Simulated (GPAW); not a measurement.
**Core-hole calculation of the Ti K edge in TiSi2 (Zhiqinite, Fddd)**

How does the Ti K edge of TiSi2 (Zhiqinite, Fddd) move when the bonds are compressed or stretched?

Main program and level: GPAW 26.7.0; X-ray absorption from dipole matrix elements to empty bands, plane-wave PAW LDA.

The database entry behind the starting cell is an old determination (1939), so it need not match the best structure at ambient conditions.

## Step 1: Starting point

Symmetry: Fddd, No. 70, orthorhombic system. Conventional cell: a = 4.773 Å, b = 8.236 Å, c = 8.523 Å, α = 90.00°, β = 90.00°, γ = 90.00°. Nearest to Ti lie 10 Si at 2.54 to 2.75 Å. Nearest to Si lie 5 Ti at 2.54 to 2.75 Å and 5 Si at 2.54 to 2.75 Å. Farther neighbours are not listed.

Structure file:

```cif
data_structure
_symmetry_space_group_name_H-M 'P 1'
_symmetry_Int_Tables_number 1
_cell_length_a 5.9261
_cell_length_b 4.8842
_cell_length_c 4.7595
_cell_angle_alpha 75.818
_cell_angle_beta 53.042
_cell_angle_gamma 51.140
_cell_volume 83.76
loop_
_atom_site_label
_atom_site_type_symbol
_atom_site_fract_x
_atom_site_fract_y
_atom_site_fract_z
_atom_site_occupancy
Ti1 Ti 0.50000 0.50000 0.50000 1
Ti2 Ti 0.75000 0.75000 0.75000 1
Si3 Si 0.83300 0.16700 0.83300 1
Si4 Si 0.16700 0.83300 0.16700 1
Si5 Si 0.41700 0.08300 0.41700 1
Si6 Si 0.08300 0.41700 0.08300 1
```

## Step 2: The field without a hole

The ground state comes first: it tells whether the system has a gap, which decides how the excited electron is treated.

File scf.py:

```python
import numpy as np
from ase import Atoms
from ase.parallel import parprint, paropen
from gpaw import GPAW, PW, FermiDirac, Mixer, MixerDif, setup_paths
from gpaw.test import gen
setup_paths.insert(0, '.')
gen('Ti', name='nch1s', xcname='LDA', corehole=(1, 0, 0), write_xml=True)
from gpaw.mpi import world
world.barrier()

atoms = Atoms('Ti2Si4',
    cell=[[0, 4.118, 4.2615],
     [2.3865, 0, 4.2615],
     [2.3865, 4.118, 0]],
    scaled_positions=[[0.5, 0.5, 0.5],
     [0.75, 0.75, 0.75],
     [0.833, 0.167, 0.833],
     [0.167, 0.833, 0.167],
     [0.417, 0.083, 0.417],
     [0.083, 0.417, 0.083]],
    pbc=True)
atoms.calc = calc = GPAW(legacy_gpaw=True, mode=PW(430, force_complex_dtype=True), xc='LDA', setups={0: 'nch1s'},
    kpts={'size': (7, 7, 7), 'gamma': True}, occupations=FermiDirac(0.05),
    charge=0, mixer=Mixer(0.1, 5, 50), maxiter=150,
    convergence={'density': 0.0001, 'eigenstates': 1e-6}, txt='scf.txt')
energy = atoms.get_potential_energy() + calc.get_reference_energy()
ef = calc.get_fermi_level()
out = dict(energy=energy, fermi=ef, forces=atoms.get_forces().tolist())
parprint(f'all-electron energy {energy:.4f} eV, Fermi level {ef:.4f} eV')
ev = np.array([[calc.get_eigenvalues(k, s) for k in range(len(calc.get_ibz_k_points()))] for s in range(calc.get_number_of_spins())])
out['homo'], out['lumo'], out['counts'] = ev[ev < ef].max(), ev[ev > ef].min(), sorted(set((ev < ef).sum((0, 2)).tolist()))
out['filled'] = (ev[:, 0] < ef).sum(1).tolist()
import json
with paropen('out.json', 'w') as f:
    json.dump(out, f)
```

Run with:

```sh
OMP_NUM_THREADS=1 mpirun -n 4 gpaw python scf.py
```

Numbers of over 12 decimals in the logs are rounded to 6 here.

The log of the run:

```text
Input parameters:
  convergence: {density: 0.0001,
                eigenstates: 1e-06}
  kpts: {gamma: True,
         size: (7, 7, 7)}
  maxiter: 150
  mixer: {backend: pulay,
          beta: 0.1,
          method: separate,
          nmaxold: 5,
          weight: 50}
  mode: {ecut: 430.0,
         force_complex_dtype: True,
         name: pw}
  occupations: {fixmagmom: False,
                name: fermi-dirac,
                width: 0.05}
  setups: {0: nch1s}

Initialize ...

[... PAW data sets ...]

Reference energy: -77782.750844  # eV

Spin-paired calculation

[... convergence settings ...]
Symmetries present (total): 4
  [... symmetry matrices ...]

343 k-points: 7 x 7 x 7 Monkhorst-Pack grid
64 k-points in the irreducible part of the Brillouin zone
       k-points in crystal coordinates                weights
   0:     0.00000000    0.00000000    0.00000000          1/343
   1:     0.00000000    0.14285714    0.14285714          2/343
   2:     0.00000000    0.28571429    0.28571429          2/343
   3:     0.00000000    0.42857143    0.42857143          2/343
   4:     0.14285714   -0.42857143   -0.42857143          4/343
   5:     0.14285714   -0.28571429   -0.42857143          4/343
   6:     0.14285714    0.00000000    0.14285714          2/343
   7:     0.14285714    0.14285714    0.00000000          2/343
   8:     0.14285714    0.14285714    0.14285714          8/343
   9:     0.14285714    0.14285714    0.28571429          4/343
          ...
  63:     0.42857143    0.42857143    0.42857143          8/343

Wave functions: Plane wave expansion
  Cutoff energy: 430.000 eV
  Number of coefficients (min, max): 1659, 1710
  Pulay-stress correction: 0.000000 eV/Ang^3 (de/decut=0.000000)
  Using FFTW library
  Wavefunction extrapolation:
    Improved wavefunction reuse through dual PAW basis

Occupation numbers: Fermi-Dirac:
  width: 0.0500  # eV

Eigensolver
   Davidson(niter=2)

Densities:
  Coarse grid: 30*30*30 grid
  Fine grid: 60*60*60 grid
  Total Charge: 0.000000

Density mixing:
  Method: separate
  Backend: pulay
  Linear mixing parameter: 0.1
  old densities: 5
  Width of damping distribution: 1.1
  Damping of long wavelength oscillations: 50

[... Hamiltonian set-up ...]
Number of atoms: 6
Number of atomic orbitals: 42
Number of bands in calculation: 28
Number of valence electrons: 40
Bands to converge: occupied

... initialized

Initializing position-dependent things.

Density initialized from atomic densities
Creating initial wave functions:
  28 bands from LCAO basis set

                Ti

              Si

            Ti
           Si

         Si
       Si

Atomic positions and initial magnetic moments

Positions:
   0 Ti     2.386500    4.118000    4.261500    ( 0.0000,  0.0000,  0.0000)
   1 Ti     3.579750    6.177000    6.392250    ( 0.0000,  0.0000,  0.0000)
   2 Si     2.386500    6.860588    4.261500    ( 0.0000,  0.0000,  0.0000)
   3 Si     2.386500    1.375412    4.261500    ( 0.0000,  0.0000,  0.0000)
   4 Si     1.193250    3.434412    2.130750    ( 0.0000,  0.0000,  0.0000)
   5 Si     1.193250    0.683588    2.130750    ( 0.0000,  0.0000,  0.0000)

Unit cell:
           periodic     x           y           z      points  spacing
  1. axis:    yes    0.000000    4.118000    4.261500    30     0.1239
  2. axis:    yes    2.386500    0.000000    4.261500    30     0.1239
  3. axis:    yes    2.386500    4.118000    0.000000    30     0.1239

  Lengths:   5.926070   4.884236   4.759549
  Angles:   75.818355  53.042013  51.139632

Effective grid spacing dv^(1/3) = 0.1458

iter:   1   -42.658658
iter:   2   -42.722292   -0.79  -1.23
iter:   3   -42.516925   -1.62  -1.26
iter:   4   -42.598520   -1.63  -1.59
iter:   5   -42.842660   -0.83  -1.94
iter:   6   -42.537405   -1.90  -1.71
iter:   7   -42.534972   -1.48  -2.03
iter:   8   -42.521807c  -2.87  -2.42
iter:   9   -42.522432c  -2.91  -2.80
iter:  10   -42.520741c  -3.80  -2.83
iter:  11   -42.520772c  -4.54  -3.73
iter:  12   -42.520771c  -5.16  -3.84
iter:  13   -42.520756c  -5.94  -3.68
iter:  14   -42.520757c  -5.61  -4.07c
iter:  15   -42.520755c  -7.15c -4.35c

Converged after 15 iterations.

Dipole moment: (-3.119684, -5.383138, -5.570724) |e|*Ang

Energy contributions relative to reference atoms: (reference = -77782.750844)

Kinetic:        +39.636124
Potential:      -31.166127
External:        +0.000000
XC:             -50.830031
Entropy (-ST):   -0.019772
Local:           -0.150835
SIC:             +0.000000
--------------------------
Free energy:    -42.530641
Extrapolated:   -42.520755

Showing only first 2 kpts
 Kpt  Band  Eigenvalues  Occupancy
  0    18      7.86031    2.00000
  0    19      8.07931    2.00000
  0    20      8.59478    2.00000
  0    21     11.52521    0.00000

  1    18      8.67101    2.00000
  1    19      8.85834    2.00000
  1    20      9.04916    1.99986
  1    21     11.30531    0.00000

Fermi level: 9.52609

No gap
No difference between direct/indirect transitions

Forces in eV/Ang:
  0 Ti    0.00000    0.00000    0.00000
  1 Ti    0.00000    0.00000    0.00000
  2 Si   -0.00000    0.15017    0.00000
  3 Si    0.00000   -0.15017    0.00000
  4 Si    0.00000   -0.15017    0.00000
  5 Si    0.00000    0.15017   -0.00000
Scalar-relativistic atomic LDA calculation for Ti (Titanium, Z=22)
Core hole in 1s state (1s occupation: 2.0)
600 radial gridpoints.
|------------------------------------------------|
|------------------------------------------------|
[... the atom generator's iteration count ...]

Energy contributions:
-------------------------
Kinetic:     +858.169401
XC:           -40.035523
Potential:  -1669.760805
-------------------------
Total:       -851.626927

state      eigenvalue         ekin         rmax
-----------------------------------------------
1s^2.0 :  -178.412898   235.142209        0.046
2s^2.0 :   -19.674824    40.676506        0.270
2p^6.0 :   -16.315972    39.591103        0.219
3s^2.0 :    -2.287902     8.427789        0.869
3p^6.0 :    -1.425558     7.161594        0.900
3d^2.0 :    -0.164024     3.704740        0.977
4s^2.0 :    -0.168799     0.875365        2.882
4p^0.0 :    -0.056429     0.465286        3.811
-----------------------------------------------
(units: Bohr and Hartree)

Generating PAW setup
Kinetic energy of the core from tauc = 793.509929
Cutoffs:
rc(s)=2.400
rc(p)=2.000
rc(d)=2.000
rc(vbar)=1.800
rc(comp)=2.300
rc(nct)=2.400

Kinetic energy of the core states: 789.184048
Charge: 0.0
Core electrons: 10.0
Valence electrons: 12.0
Pseudo-core charge: 0.000001
Shape function alpha=1.890
Pseudo-electron charge 6.382666
state    eigenvalue         norm
--------------------------------
3s(2) :    -2.287902     0.302066
4s(2) :    -0.168799     0.990650
3p(6) :    -1.425558     0.436626
4p(0) :    -0.056429     0.981035
3d(2) :    -0.164024     0.588737
*d    :     0.835976
--------------------------------

Diagonalizing with gridspacing h=0.050

state   all-electron     PAW
-------------------------------
3s:      -2.287902    -2.288205
3p:      -1.425558    -1.426242
3d:      -0.164024    -0.164519
*f:                    0.065395
-------------------------------
<dir> UserWarning: Initial realspace grid (30,24,24) inconsistent with symmetries.
  warnings.warn(
<dir> UserWarning: Using symmetrized grid: (30,30,30).

  warnings.warn('Using symmetrized grid: ({},{},{}).\n'.format(*N_c))
<dir> UserWarning: Initial realspace grid (30,24,24) inconsistent with symmetries.
  warnings.warn(
<dir> UserWarning: Initial realspace grid (30,24,24) inconsistent with symmetries.
  warnings.warn(
<dir> UserWarning: Initial realspace grid (30,24,24) inconsistent with symmetries.
  warnings.warn(
<dir> UserWarning: Using symmetrized grid: (30,30,30).

  warnings.warn('Using symmetrized grid: ({},{},{}).\n'.format(*N_c))
<dir> UserWarning: Using symmetrized grid: (30,30,30).

  warnings.warn('Using symmetrized grid: ({},{},{}).\n'.format(*N_c))
<dir> UserWarning: Using symmetrized grid: (30,30,30).

  warnings.warn('Using symmetrized grid: ({},{},{}).\n'.format(*N_c))
all-electron energy -77825.2716 eV, Fermi level 9.5261 eV
```

The job ended after 27 s (4 MPI ranks of Arm Neoverse V2, shared host; peak memory 0.24 GiB).

The mesh shows no gap, so the system is treated as a metal and the core electron is put at the Fermi level (neutral cell).

## Step 3: Reference energy of the supercell

The photon energy needs a difference of total energies, so the cell and mesh of the coming hole run are first run without a hole.

scf.py, as its differences from that of step 2:

```diff
@@ -10,15 +10,27 @@
 
-atoms = Atoms('Ti2Si4',
-    cell=[[0, 4.118, 4.2615],
-     [2.3865, 0, 4.2615],
-     [2.3865, 4.118, 0]],
-    scaled_positions=[[0.5, 0.5, 0.5],
-     [0.75, 0.75, 0.75],
-     [0.833, 0.167, 0.833],
-     [0.167, 0.833, 0.167],
-     [0.417, 0.083, 0.417],
-     [0.083, 0.417, 0.083]],
+atoms = Atoms('Ti6Si12',
+    cell=[[0, -4.118, -4.2615],
+     [0, -4.118, 4.2615],
+     [-7.1595, -4.118, 0]],
+    scaled_positions=[[0.16666667, 0.16666667, 0.66666667],
+     [0.5, 0.5, 0],
+     [0.83333333, 0.83333333, 0.33333333],
+     [0.75, 0.25, 0.5],
+     [0.08333333, 0.58333333, 0.83333333],
+     [0.41666667, 0.91666667, 0.16666667],
+     [0.83366667, 0.83366667, 0.66666667],
+     [0.167, 0.167, 0],
+     [0.50033333, 0.50033333, 0.33333333],
+     [0.49966667, 0.49966667, 0.66666667],
+     [0.833, 0.833, 0],
+     [0.16633333, 0.16633333, 0.33333333],
+     [0.41633333, 0.91633333, 0.83333333],
+     [0.74966667, 0.24966667, 0.16666667],
+     [0.083, 0.583, 0.5],
+     [0.75033333, 0.25033333, 0.83333333],
+     [0.08366667, 0.58366667, 0.16666667],
+     [0.417, 0.917, 0.5]],
     pbc=True)
 atoms.calc = calc = GPAW(legacy_gpaw=True, mode=PW(430, force_complex_dtype=True), xc='LDA', setups={0: 'nch1s'},
-    kpts={'size': (7, 7, 7), 'gamma': True}, occupations=FermiDirac(0.05),
+    kpts={'size': (4, 4, 4), 'gamma': True}, occupations=FermiDirac(0.1),
     charge=0, mixer=Mixer(0.1, 5, 50), maxiter=150,
```

The log of the run:

```text
Input parameters:
  convergence: {density: 0.0001,
                eigenstates: 1e-06}
  kpts: {gamma: True,
         size: (4, 4, 4)}
  maxiter: 150
  mixer: {backend: pulay,
          beta: 0.1,
          method: separate,
          nmaxold: 5,
          weight: 50}
  mode: {ecut: 430.0,
         force_complex_dtype: True,
         name: pw}
  occupations: {fixmagmom: False,
                name: fermi-dirac,
[...]
<dir> UserWarning: Initial realspace grid (30,30,40) inconsistent with symmetries.
  warnings.warn(
<dir> UserWarning: Initial realspace grid (30,30,40) inconsistent with symmetries.
  warnings.warn(
<dir> UserWarning: Using symmetrized grid: (40,40,40).

  warnings.warn('Using symmetrized grid: ({},{},{}).\n'.format(*N_c))
<dir> UserWarning: Using symmetrized grid: (40,40,40).

  warnings.warn('Using symmetrized grid: ({},{},{}).\n'.format(*N_c))
all-electron energy -233475.8789 eV, Fermi level 9.5440 eV
[key lines of the parts left out:]
Converged after 18 iterations.
Dipole moment: (0.000000, 0.000000, 25.051618) |e|*Ang
Free energy:   -127.728115
Fermi level: 9.54403
```

Wall time 99 s (4 MPI ranks); peak memory 0.42 GiB; 6.6 min of CPU time.

Reference energy: -233475.879 eV with the cores included.

(Continued in part 2 of 3.)

[Banner, clock and machine lines of the logs are left out without a mark of their own.]

[Logs are printed without paths, hosts, clocks, repeated set-up lines and the standing remarks that a program may print on its own settings, such as how far it seeks lower states.]

[Hosts, paths, dates, database ids (printed as entryN), source tags and the programs' standing remarks are cut or masked in the printed files.]

[Lists of maxima count a maximum above −3 eV only where it reaches 4 % of the highest in the window and stands out from its surroundings by 2 % of it (1.5 % where it reaches 55 %); shoulders and weaker maxima are passed over, and of the rest the first, up to two pre-edge ones and the few strongest are named.]
